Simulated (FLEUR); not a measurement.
**Magnetic state of NdSb from several starts**

Aim: find out whether NdSb carries moments, and which collinear order costs least.

Calculated with FLEUR MaX-R8.1; LDA (VWN) with U = 6.7 eV, J = 0.7 eV on Nd f; all-electron FLAPW, Dirac cores, scalar-relativistic bands.

**1. Starting point**

It takes space group Fm-3m (No. 225, cubic). Conventional cell: a = 6.338 Å, b = 6.338 Å, c = 6.338 Å, α = 90.00°, β = 90.00°, γ = 90.00°. Nearest to Nd lie 6 Sb at 3.17 Å. Sb has 6 Nd at 3.17 Å nearest. Farther neighbours are not listed.

Structure file:

```cif
data_structure
_symmetry_space_group_name_H-M 'Fm-3m'
_symmetry_Int_Tables_number 225
_cell_length_a 6.3380
_cell_length_b 6.3380
_cell_length_c 6.3380
_cell_angle_alpha 90.000
_cell_angle_beta 90.000
_cell_angle_gamma 90.000
_cell_volume 254.60
loop_
_atom_site_label
_atom_site_type_symbol
_atom_site_symmetry_multiplicity
_atom_site_Wyckoff_symbol
_atom_site_fract_x
_atom_site_fract_y
_atom_site_fract_z
_atom_site_occupancy
Nd1 Nd 4 a 0.00000 0.00000 0.00000 1
Sb1 Sb 4 b 0.50000 0.00000 0.00000 1
```

**2. Order 1, typed as ferro +**

The parallel start comes first: it shows whether parallel moments hold. The U counters the self-interaction that shrinks the moments of a localised shell.

The file n_mmp_mat seeds the f occupations with whole cubic orbitals by Hund's first rule, so that the U acts from the first pass. inpgen writes inp.xml from crystal.txt; cutoffs, mixing, functional, smearing and local orbitals are then set in the file. The k list default-1 (kpts.xml, not shown) is a Γ-centred 8×8×8 mesh; where the ranks do not divide the number of points, some are split in two of half the weight.

The input, inp.xml:

```
<?xml version="1.0" encoding="UTF-8" standalone="no"?>
<fleurInput fleurInputVersion="0.39">
   <comment>
      NdSb
   </comment>
   <calculationSetup>
      <cutoffs Kmax="3.6" Gmax="10.8" GmaxXC="10.8" numbands="0"/>
      <scfLoop itmax="130" minDistance="0.0001" maxIterBroyd="15" imix="Anderson" alpha="0.05" precondParam="0.0" spinf="2.0" sdNocoIR="T"/>
      <coreElectrons ctail="T" frcor="F" kcrel="0" coretail_lmax="0"/>
      <xcFunctional name="vwn" relativisticCorrections="F"/>
      <magnetism jspins="2"/>
      <soc l_soc="F" theta="0.0" phi="0.0" spav="F"/>
      <expertModes spex="0" secvar="F"/>
      <geometryOptimization l_f="F" forcealpha="1.0" forcemix="BFGS" epsdisp="0.00001" epsforce="0.00001"/>
      <ldaU l_linMix="F" mixParam="0.05" spinf="1.0"/>
   </calculationSetup>
   <cell>
      <bzIntegration valenceElectrons="29.0" mode="hist" fermiSmearingEnergy="0.00110248">
         <kPointListSelection listName="default-1"/>
         <xi:include xmlns:xi="http://www.w3.org/2001/XInclude" href="kpts.xml"> </xi:include>
      </bzIntegration>
      <xi:include xmlns:xi="http://www.w3.org/2001/XInclude" href="sym.xml"> </xi:include>
      <bulkLattice scale="1.0">
         <bravaisMatrix>
            <row-1>    0.0000000000000000     5.9885420888573995     5.9885420888573995</row-1>
            <row-2>    5.9885420888573995     0.0000000000000000     5.9885420888573995</row-2>
            <row-3>    5.9885420888573995     5.9885420888573995     0.0000000000000000</row-3>
         </bravaisMatrix>
      </bulkLattice>
   </cell>
   <atomSpecies>
      <species name="Neodymium 3.000" element="Nd" atomicNumber="60">
         <mtSphere radius="2.8" gridPoints="1201" logIncrement="0.0108"/>
         <atomicCutoffs lmax="10" lnonsphr="8"/>
         <electronConfig flipSpins="F">
            <coreConfig>(1s1/2) (2s1/2) (2p1/2) (2p3/2) (3s1/2) (3p1/2) (3p3/2) (4s1/2) (3d3/2) (3d5/2) (4p1/2) (4p3/2) (4d3/2) (4d5/2)</coreConfig>
            <valenceConfig>(5s1/2) (5p1/2) (5p3/2) (6s1/2) (4f5/2) (4f7/2)</valenceConfig>
            <stateOccupation state="(4f5/2)" spinUp="1.2142857142857" spinDown="0.5"/>
            <stateOccupation state="(4f7/2)" spinUp="2.2857142857143" spinDown="0.0"/>
         </electronConfig>
         <energyParameters s="6" p="6" d="5" f="4"/>
         <ldaU l="3" U="6.7" J="0.7" l_amf="F"/>
         <lo type="SCLO" l="0" n="5" eDeriv="0"/>
         <lo type="SCLO" l="1" n="5" eDeriv="0"/>
      </species>
      <species name="Antimony (Sb)" element="Sb" atomicNumber="51">
         <mtSphere radius="2.8" gridPoints="1201" logIncrement="0.0108"/>
         <atomicCutoffs lmax="10" lnonsphr="8"/>
         <electronConfig flipSpins="F">
            <coreConfig>(1s1/2) (2s1/2) (2p1/2) (2p3/2) (3s1/2) (3p1/2) (3p3/2) (4s1/2) (3d3/2) (3d5/2) (4p1/2) (4p3/2)</coreConfig>
            <valenceConfig>(5s1/2) (4d3/2) (4d5/2) (5p1/2) (5p3/2)</valenceConfig>
            <stateOccupation state="(5p1/2)" spinUp="0.500000" spinDown="0.500000"/>
            <stateOccupation state="(5p3/2)" spinUp="1.000000" spinDown="1.000000"/>
         </electronConfig>
         <energyParameters s="5" p="5" d="5" f="4"/>
         <lo type="SCLO" l="2" n="4" eDeriv="0"/>
      </species>
   </atomSpecies>
   <atomGroups>
      <atomGroup species="Neodymium 3.000">
         <relPos label="                   1">.0000000000 .0000000000 .0000000000</relPos>
         <force calculate="T" relaxXYZ="TTT"/>
      </atomGroup>
      <atomGroup species="Antimony (Sb)">
         <relPos label="                   2">1.000/2.000 1.000/2.000 1.000/2.000</relPos>
         <force calculate="T" relaxXYZ="TTT"/>
      </atomGroup>
   </atomGroups>
   <output dos="F" band="F" slice="F">
      <bandDOS minEnergy="-.5*Htr" maxEnergy="0.5*Htr" sigma="0.015" storeEVData="T"/>
      <plotting iplot="0" polar="F">
         <plot TwoD="T" vec1="  1.0  0.0  0.0" vec2="  0.0  1.0  0.0" vec3="  0.0  0.0  1.0" zero="  0.0  0.0  0.0" file="plot"/>
      </plotting>
      <moessbauerParams electricFieldGradient="F" isomerShift="F" coreHyperfine="F" valenceHyperfine="F"/>
   </output>
</fleurInput>
```

The input, crystal.txt:

```
NdSb
&input film=F cartesian=F /
0.00000000000  3.16900000000  3.16900000000
3.16900000000  0.00000000000  3.16900000000
3.16900000000  3.16900000000  0.00000000000
1.8897261246
1.0 1.0 1.0

2
60 0.00000000000  0.00000000000  0.00000000000 : 3.000
51 0.50000000000  0.50000000000  0.50000000000

&kpt div1=8 div2=8 div3=8 gamma=T /
```

The run is started by

```console
$ OMP_NUM_THREADS=1 inpgen -f crystal.txt > inpgen.log  # inp.xml is then edited as shown
$ OMP_NUM_THREADS=1 mpirun -n 4 fleur_MPI > fleur.log
```

The program printed:

```text
Welcome to FLEUR        (www.flapw.de)
      MaX-Release 8.1          (www.max-centre.eu)

 ========== k-point set info ==========
 Selected k-point list: default-1
 k-point list type: mesh
 0 x 0 x 0
 Number of k points: 32

 ------------Calculation Setup---------------------------
 Number of MPI-tasks      :            4
 Number of PE/node        :            4
 Number of OMP-threads    :            1
 k-points in parallel     :            4
 pe's per k-point         :            1
 No of k-point loops      :            8
 Eigenvalue solver        :       lapack
 Number of basis functions:          366
 Approximate size of matrices (H+S) per k-point:         0.002 GB
 --------------------------------------------------------
 Iteration:     1   Distance:      29.86065070 me/bohr^3
 Iteration:     2   Distance:      27.93474382 me/bohr^3
 Iteration:     3   Distance:      22.43573098 me/bohr^3
 Iteration:     4   Distance:      57.81051178 me/bohr^3
 Iteration:     5   Distance:      60.99980755 me/bohr^3
 Iteration:     6   Distance:      65.43565001 me/bohr^3
 Iteration:     7   Distance:       2.70022031 me/bohr^3
 Iteration:     8   Distance:       2.50963562 me/bohr^3
 Iteration:     9   Distance:       2.07506148 me/bohr^3
 Iteration:    10   Distance:       1.97305116 me/bohr^3
 Iteration:    11   Distance:       1.60961301 me/bohr^3
 Iteration:    12   Distance:       1.49622893 me/bohr^3
 Iteration:    13   Distance:       1.37901547 me/bohr^3
 Iteration:    14   Distance:       1.05364119 me/bohr^3
 Iteration:    15   Distance:       0.97952244 me/bohr^3
 Iteration:    16   Distance:       0.88017866 me/bohr^3
 Iteration:    17   Distance:       0.63883909 me/bohr^3
 Iteration:    18   Distance:       0.20969924 me/bohr^3
 Iteration:    19   Distance:       0.11323204 me/bohr^3
 Iteration:    20   Distance:       0.04835196 me/bohr^3
 Iteration:    21   Distance:       0.06197149 me/bohr^3
 Iteration:    22   Distance:       0.00688879 me/bohr^3
 Iteration:    23   Distance:       0.00154030 me/bohr^3
 Iteration:    24   Distance:       0.00123819 me/bohr^3
 Iteration:    25   Distance:       0.00035396 me/bohr^3
 Iteration:    26   Distance:       0.00005428 me/bohr^3

 ********************************************************************
 Run finished successfully
 Stop message:
   all done
 ********************************************************************

--- out.xml (last complete iteration) ---
<iteration numberForCurrentRun="   26" overallNumber="   26">
         [... left out ...]
         <bandgap value="0.1623520796" units="eV"/>
         <sumValenceSingleParticleEnergies value="-10.7591422144" units="Htr"/>
         <FermiEnergy value="0.2701600043" units="Htr"/>
         <valenceDensity>
            <mtCharges spin="1">
               <mtCharge atomType="1" total="7.3957800" s="1.0458628" p="2.9186283" d="0.4179190" f="3.0115525"/>
               <mtCharge atomType="2" total="6.8790478" s="0.7402504" p="1.1261502" d="5.0050156" f="0.0056790"/>
            </mtCharges>
            <mtCharges spin="2">
               <mtCharge atomType="1" total="4.3637040" s="1.0432073" p="2.9063612" d="0.3764962" f="0.0357456"/>
               <mtCharge atomType="2" total="6.9147505" s="0.7444743" p="1.1594495" d="5.0039733" f="0.0051845"/>
            </mtCharges>
            <spinDependentCharge spin="1" total="16.0108702" interstitial="1.7360425" mtSpheres="14.2748277"/>
            <spinDependentCharge spin="2" total="12.9891298" interstitial="1.7106752" mtSpheres="11.2784546"/>
            <totalCharge value="29.0000000000"/>
         </valenceDensity>
         [... left out ...]
         <allElectronCharges>
            <spinDependentCharge spin="1" total="57.0108702" interstitial="1.7362126" mtSpheres="55.2746577"/>
            <spinDependentCharge spin="2" total="53.9891298" interstitial="1.7108478" mtSpheres="52.2782820"/>
            <totalCharge value="110.9999999807"/>
         </allElectronCharges>
         <magneticMomentsInMTSpheres units="muBohr">
            <globalMagMoment atomType="1" vec="0.00000   0.00000   3.03208"/>
            <localMagMoment atomType="1" vec="0.00000   0.00000   3.03208"/>
            <globalMagMoment atomType="2" vec="0.00000   0.00000  -0.03570"/>
            <localMagMoment atomType="2" vec="0.00000   0.00000  -0.03570"/>
         </magneticMomentsInMTSpheres>
         <moessbauerParams unitsHFF="kG" unitsIS="e/bohr^3" unitsEFG="Htr/bohr^2">
         </moessbauerParams>
         <totalEnergy value="   -16101.4872702579" units="Htr">
            <sumOfEigenvalues value="    -9858.4113070543">
               <coreElectrons value="-9847.6521648400"/>
               <valenceElectrons value="-10.7591422144"/>
            </sumOfEigenvalues>
            <densityCoulombPotentialIntegral value="-26562.0720569520"/>
            <densityEffectivePotentialIntegral value="-27068.1040616624"/>
            <chargeDenXCDenIntegral value="-381.4837226083"/>
            <FockExchangeEnergyValence value="0.0000000000"/>
            <FockExchangeEnergyCore value="0.0000000000"/>
            <atomTypeDependentContributions atomType="1">
               <electronNucleiInteractionDifferentMTs value="11738.1590524509"/>
               <MadelungTerm value="-30.4006684628"/>
            </atomTypeDependentContributions>
            <atomTypeDependentContributions atomType="2">
               <electronNucleiInteractionDifferentMTs value="7861.8568021662"/>
               <MadelungTerm value="-18.5981845491"/>
            </atomTypeDependentContributions>
            <dftUCorrection value="-0.3544338472"/>
            <tkbTimesEntropy value="0.0000177205"/>
            <freeEnergy value="-16101.4872879785"/>
            <extrapolationTo0K value="-16101.4872791182"/>
         </totalEnergy>
         <ldaUDensityMatrix>
            <densityMatrixFor spin="1" atomType="1" uIndex="1" l="3" U="6.70000000" J="0.70000000">
               (+0.38009,+0.00000) (+0.00000,+0.00000) (+0.00000,+0.00000) (+0.00000,+0.00000) (-0.47156,+0.00000) (+0.00000,+0.00000) (+0.00000,+0.00000)
               (+0.00000,+0.00000) (+0.49468,+0.00000) (+0.00000,+0.00000) (+0.00000,+0.00000) (+0.00000,+0.00000) (+0.49419,+0.00000) (+0.00000,+0.00000)
               (+0.00000,+0.00000) (+0.00000,+0.00000) (+0.62360,+0.00000) (+0.00000,+0.00000) (+0.00000,+0.00000) (+0.00000,+0.00000) (-0.47156,+0.00000)
               (+0.00000,+0.00000) (+0.00000,+0.00000) (+0.00000,+0.00000) (+0.01482,+0.00000) (+0.00000,+0.00000) (+0.00000,+0.00000) (+0.00000,+0.00000)
               (-0.47156,+0.00000) (+0.00000,+0.00000) (+0.00000,+0.00000) (+0.00000,+0.00000) (+0.62360,+0.00000) (+0.00000,+0.00000) (+0.00000,+0.00000)
               (+0.00000,+0.00000) (+0.49419,+0.00000) (+0.00000,+0.00000) (+0.00000,+0.00000) (+0.00000,+0.00000) (+0.49468,+0.00000) (+0.00000,+0.00000)
               (+0.00000,+0.00000) (+0.00000,+0.00000) (-0.47156,+0.00000) (+0.00000,+0.00000) (+0.00000,+0.00000) (+0.00000,+0.00000) (+0.38009,+0.00000)
            </densityMatrixFor>
            <densityMatrixFor spin="2" atomType="1" uIndex="1" l="3" U="6.70000000" J="0.70000000">
               (+0.00671,+0.00000) (+0.00000,+0.00000) (+0.00000,+0.00000) (+0.00000,+0.00000) (+0.00322,+0.00000) (+0.00000,+0.00000) (+0.00000,+0.00000)
               (+0.00000,+0.00000) (+0.00152,+0.00000) (+0.00000,+0.00000) (+0.00000,+0.00000) (+0.00000,+0.00000) (+0.00103,+0.00000) (+0.00000,+0.00000)
               (+0.00000,+0.00000) (+0.00000,+0.00000) (+0.00504,+0.00000) (+0.00000,+0.00000) (+0.00000,+0.00000) (+0.00000,+0.00000) (+0.00322,+0.00000)
               (+0.00000,+0.00000) (+0.00000,+0.00000) (+0.00000,+0.00000) (+0.00920,+0.00000) (+0.00000,+0.00000) (+0.00000,+0.00000) (+0.00000,+0.00000)
               (+0.00322,+0.00000) (+0.00000,+0.00000) (+0.00000,+0.00000) (+0.00000,+0.00000) (+0.00504,+0.00000) (+0.00000,+0.00000) (+0.00000,+0.00000)
               (+0.00000,+0.00000) (+0.00103,+0.00000) (+0.00000,+0.00000) (+0.00000,+0.00000) (+0.00000,+0.00000) (+0.00152,+0.00000) (+0.00000,+0.00000)
               (+0.00000,+0.00000) (+0.00000,+0.00000) (+0.00322,+0.00000) (+0.00000,+0.00000) (+0.00000,+0.00000) (+0.00000,+0.00000) (+0.00671,+0.00000)
            </densityMatrixFor>
         </ldaUDensityMatrix>
         <ldaUDensityMatrixConvergence>
            <distance spin="1" distance="0.000005"/>
            <distance spin="2" distance="0.000000"/>
         </ldaUDensityMatrixConvergence>
         <densityConvergence units="me/bohr^3">
            <chargeDensity spin="1" distance="0.0000420384"/>
            <chargeDensity spin="2" distance="0.0000222524"/>
            <overallChargeDensity distance="0.0000397350"/>
            <spinDensity distance="0.0000542763"/>
         </densityConvergence>
      </iteration>
```

Wall time 25 s (4 MPI ranks of Arm Neoverse V2, shared host); peak memory 0.24 GiB.

Numbers from this step:

```
free energy                                                       : -438143.7897 eV
program's band gap on this mesh (in a metal only a level spacing) : 0.1624 eV
magnetization                                                     : 3.022 μB
final state                                                       : ferromagnetic
largest moment                                                    : 3.032 μB
```

After 26 cycles the largest moment stands at 3.03 μB.

(Part 1 of 3 ends here.)

[Logs and program files are shortened in this print: banners, set-up blocks, solver, clock and traceback lines can be left out without a mark of their own.]

[Logs are printed without paths, hosts, clocks, repeated set-up lines and the standing remarks that a program may print on its own settings, such as how far it seeks lower states.]

[Hosts, paths, dates, database ids (printed as entryN), source tags and the programs' standing remarks are cut or masked in the printed files.]

[Where a cell is said to come from a database of computed structures, the database is the Materials Project.]
